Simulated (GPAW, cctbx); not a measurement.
# ScCd: deformation density and structure factors from DFT

Aim: compute the bonding part of the density of ScCd, find which reflections carry it, and see how it biases an ordinary refinement.

The structure was built from the caesium chloride structure type, with a starting volume within about 10 % of a database entry's, and then relaxed; it need not be the stable form. All numbers below are calculated.

## Step 1: Relax the structure

The density hangs on the geometry, so cell and atoms are relaxed first, with the symmetry held. The cutoff is set higher than for the density because stress converges slowly with plane waves.

Settings: GPAW 26.7.0, PBE, 570 eV, 5×5×5 k-points, Fermi–Dirac width 0.1 eV, BFGS to 0.03 eV/Å.

```text
cell
1.0
     3.556236653    0.000000000    0.000000000
     0.000000000    3.556236653    0.000000000
     0.000000000    0.000000000    3.556236653
Sc Cd
1 1
Direct
0.000000000 0.000000000 0.000000000
0.500000000 0.500000000 0.500000000
```

```console
$ OMP_NUM_THREADS=1 mpirun -n 4 gpaw python run.py > gpaw.log
```

```text
BFGS:    0       -6.257106        0.148240
BFGS:    1       -6.257912        0.119952
BFGS:    2       -6.259287        0.002526
cell  3.5366 3.5366 3.5366  90.00 90.00 90.00
volume 44.233 A^3, largest force 0.000 eV/A, largest stress 0.02 GPa
```

After 2 steps the volume has changed by -1.6 % and the energy by -0.002 eV; the largest stress left is 0.02 GPa. It took 13 s on 4 cores of Arm Neoverse N1 (shared host), peak memory 0.65 GiB.

Relaxed structure: Pm-3m (no. 221), a = 3.5366 Å, b = 3.5366 Å, c = 3.5366 Å, α = 90.00°, β = 90.00°, γ = 90.00°.

| atom | mult. | x | y | z |
| --- | --- | --- | --- | --- |
| Cd1 | 1 | 1/2 | 1/2 | 1/2 |
| Sc1 | 1 | 0 | 0 | 0 |

## Step 2: Density and charge transfer

X-rays see the whole electron density, so the PAW density is rebuilt with its core regions. Subtracting spherical free atoms from the same code cancels the cores and leaves the deformation density Δρ, the part due to bonding.

Settings: PBE, 450 eV, 7×7×7 k-points, Fermi–Dirac width 0.1 eV; primitive cell of 2 atoms.

```console
$ OMP_NUM_THREADS=1 mpirun -n 4 gpaw python run.py > gpaw.log
```

```text
|iter:   1|       0s |   -6.493128 | +0.16 |       |
|iter:   2|       0s |   -6.428042 | -1.29 | -1.33 |
|iter:   3|       0s |   -6.197225 | -1.35 | -1.37 |
...
|iter:   8|       2s |   -6.195887c| -6.17 | -3.91 |
|iter:   9|       2s |   -6.195887c| -6.80 | -4.52c|
|iter:  10|       3s |   -6.195888c| -7.87c| -5.40c|
```

```text
grid (36, 36, 36)  electrons 69.000  moved by bonding 0.373 e
deformation density beyond 0.5 A of the nuclei: max 0.037, min -0.087 e/A^3
atom        x       y       z   Voronoi charge  moment
Cd1    0.5000  0.5000  0.5000     -0.017       0.00
Sc2    0.0000  0.0000  0.0000      0.017       0.00
mean inner potential of superposed free atoms 19.209 V
total magnetic moment 0.000 muB
```

Deformation density in a plane through the shortest contact of the Cd atom at the origin, in 0.01 e/Å³ (clipped at ±99); x from -1.6 to 4.7 Å, y from 2.4 down to -2.4 Å:

```text
 -3  -3   1   1  -1   1   2  -2  -2   0   1   0  -6  -8   1  -6
 -3   1   2   2   0  -1  -1  -3  -3   0   1   1   0  -5  -5  -2
  1   2   3   2   1   1   0  -1  -1   0   0   1   1   1   1   2
  2   3   2   1   1   1   2   1   0  -1  -1  -1   0   1   2   2
  2   2  -1  -5  -7  -4   1   2   0  -2  -4  -1   0  -1   1   2
  1   1  -6   2   .  -6  -3   1   1  -2   0   .   2  -1   0   2
  1   1  -7   .   .  -8  -5   1   1  -1   2   .   .   1   0   1
  1   1  -6  -6   .  -3  -3   1   1  -2   2   .  -3  -2   0   1
  1   1  -1  -6  -7  -4   0   2   1   0  -1   0  -3  -3   0   1
  1   1   1   1   0   1   2   3   2   1   1   0  -1  -1   0   1
 -1   0   1   1   2   2   3   2   1   1   1   1   1   0  -1  -1
 -3  -2  -1  -1   1   2   2  -1  -4  -5  -2   1   2   0  -2  -3
 -2  -2   3  -1   0   1   1  -6   0  -8  -7  -1   2   0  -2  -1
```

Atoms in or within 0.15 Å of the plane: Cd (0.0, 0.0), Sc (3.1, 0.0) Å. Dots mark points within about 0.45 Å of a nucleus; large values next to them are atomic features.

Hardly any net charge crosses the Voronoi midplanes, which need not mean no transfer: free-atom tails already reach into the neighbours' cells. Along the shortest contact from the Cd atom at the map's origin, Cd–Sc at 3.06 Å, Δρ is +0.01 e/Å³ at the midpoint and highest, +0.04, 2.48 Å from Cd (points within 0.5 Å of a nucleus left out): little piles up between the atoms, as is usual in a metallic crystal, which this run finds. Point values carry grid noise of about 0.01 e/Å³. The run needed 10 iterations, 9 s.

## Step 3: From the density to structure factors

The Fourier components of Δρ, added to those of the free atoms, give the static X-ray structure factors; the Mott–Bethe relation turns them into the Fourier components V of the potential that fast electrons feel.

```text
static structure factors of the conventional cell: F in electrons, V (Mott-Bethe) in volts
   h  k  l      d  |F| table  |F| free   |F| DFT   change   |V| free  |V| DFT  change %
   0  1  0  3.5366    25.512    25.527    25.473   -0.053     1.909    1.979      3.6
   0  1  1  2.5008    54.070    53.994    53.797   -0.197     9.724    9.852      1.3
   1  1  1  2.0419    22.428    22.389    22.269   -0.120     1.992    2.044      2.6
   0  2  0  1.7683    47.038    46.978    46.933   -0.045     7.135    7.150      0.2
   0  2  1  1.5816    20.380    20.335    20.336    0.001     1.727    1.727     -0.0
   1  2  1  1.4438    42.236    42.219    42.269    0.050     5.785    5.774     -0.2
   0  2  2  1.2504    38.705    38.727    38.769    0.041     4.904    4.898     -0.1
   1  2  2  1.1789    17.688    17.680    17.717    0.038     1.342    1.337     -0.4
   0  3  0  1.1789    17.688    17.680    17.741    0.061     1.342    1.333     -0.7
   0  3  1  1.1184    36.016    36.066    36.076    0.011     4.268    4.267     -0.0
   1  3  1  1.0663    16.715    16.727    16.773    0.047     1.210    1.205     -0.5
   2  2  2  1.0209    33.917    33.979    33.989    0.010     3.782    3.781     -0.0
   0  3  2  0.9809    15.903    15.929    15.965    0.035     1.104    1.100     -0.3
   1  3  2  0.9452    32.244    32.304    32.302   -0.002     3.397    3.397      0.0
```

The largest X-ray change is -0.20 e on 011, 0.4 % of |F|. For electrons V goes as (Z − F)/g², so a change of F counts against Z − F, which is small at low angle and wherever the atoms' terms cancel: |V| of 010 moves by +3.6 % (1.91 to 1.98 V) against -0.2 % in |F|. The last three rows change by 0.04 e or less, against 0.20 e at the top: the effect is concentrated at low angle. The tabulated Hartree–Fock atoms differ from the free DFT atoms by up to 0.08 e, so the choice of reference atom matters too.

## Step 4: Which functional?

The same geometry is run with other functionals, to see whether the bonding signal is larger than the spread between approximations. Free atoms are LDA for LDA and PBE otherwise; meta-GGAs and hybrids keep PBE cores. Any other changed setting is in the row's label.

| run | ΔF 011 (e) | ΔF 111 (e) | ΔF 030 (e) | q(Cd) (e) | moved (e) | time |
| --- | --- | --- | --- | --- | --- | --- |
| PBE | -0.197 | -0.120 | +0.061 | -0.017 | 0.373 | 9 s |
| LDA | -0.190 | -0.124 | +0.060 | -0.025 | 0.360 | 8.4 s |
| RPBE | -0.193 | -0.118 | +0.063 | -0.019 | 0.388 | 9.1 s |
| r2SCAN | -0.210 | -0.116 | +0.074 | -0.063 | 0.416 | 18 s |
| PBE 300 eV | -0.204 | -0.122 | +0.073 | -0.018 | 0.390 | 7.2 s |
| PBE 650 eV | -0.196 | -0.120 | +0.061 | -0.017 | 0.374 | 11 s |
| PBE 3×3×3 | -0.182 | -0.129 | +0.081 | -0.013 | 0.383 | 7 s |
| PBE width 1.2 (unsound) | -0.091 | -0.122 | +0.051 | +0.104 | 0.277 | 9.1 s |

At the base's settings ΔF(011) spans -0.210 to -0.190 e, a spread of 10 % of the PBE value; over the three listed reflections the spread is at most 23 %, so sign and size hold across the functionals. The run marked unsound (smearing far too wide) misses ΔF(011) by 0.106 e. Times are from shared hosts.

## Step 5: Refining ordinary atoms against data with bonding

Routine crystallography fits spherical atoms. To see the bias, intensities are simulated from tabulated atoms plus the DFT change ΔF, so that bonding alone can misfit (2006 reflections of the full sphere, merged to the counts below, to 0.45 Å, 1.5 % proportional noise plus counting noise, assumed isotropic U as listed, Δρ smeared by the mean U) and refined with cctbx over different ranges.

| range | data | R1 | GooF | U Cd1 (true 0.0047) | U Sc1 (true 0.0064) | largest shift (Å) | Δρ max, min (e/Å³) |
| --- | --- | --- | --- | --- | --- | --- | --- |
| all data | 76 | 0.0022 | 1.11 | 0.0047 | 0.0064 | 0.0000 | 0.15, -0.13 |
| low resolution, d > 0.84 | 17 | 0.0021 | 1.03 | 0.0046 | 0.0064 | 0.0000 | 0.06, -0.06 |
| high order, d < 0.75 | 53 | 0.0023 | 1.07 | 0.0047 | 0.0064 | 0.0000 | 0.16, -0.13 |
| occupancies free, d > 0.7 | 26 | 0.0022 | 1.14 | 0.0047 | 0.0064 | 0.0000 | 0.10, -0.10 |

With all data GooF is 1.11, so at this noise the bonding hardly shows; the top residual peak, near noise level, lies 1.77 Å from Cd and 1.77 Å from Cd. No U is off by more than 3 s.u. at low resolution. Symmetry fixes every coordinate, so the shifts are zero by construction. With Cd1 held at 1 and the scale free, the other occupancies refine to Sc1 0.999(0.003), within three s.u. of full.

## Step 6: Answer

Bonding moves 0.37 e in the primitive cell of ScCd and changes the structure factors of the conventional cell in the table above by at most 0.20 e (011, 0.4 %), and among reflections above 2 % of the strongest by up to 0.5 % (111). The shortest bond, Cd–Sc, has Δρ = +0.01 e/Å³ at its midpoint, with no localised bond charge. At the base's settings ΔF(011) spans -0.210 to -0.190 e, a spread of 10 % of the PBE value; over the three listed reflections the spread is at most 23 %, so sign and size hold across the functionals. With all data GooF is 1.11, so at this noise the bonding hardly shows. Limits: static density, frozen cores, no spin–orbit coupling.

[Outputs are excerpts: Python notices, other lines and further rows are left out; steps that failed or that the build refused (PBEsol, TPSS) are not shown.]

[Logs are printed without paths, hosts, clocks, repeated set-up lines and the standing remarks that a program may print on its own settings, such as how far it seeks lower states.]
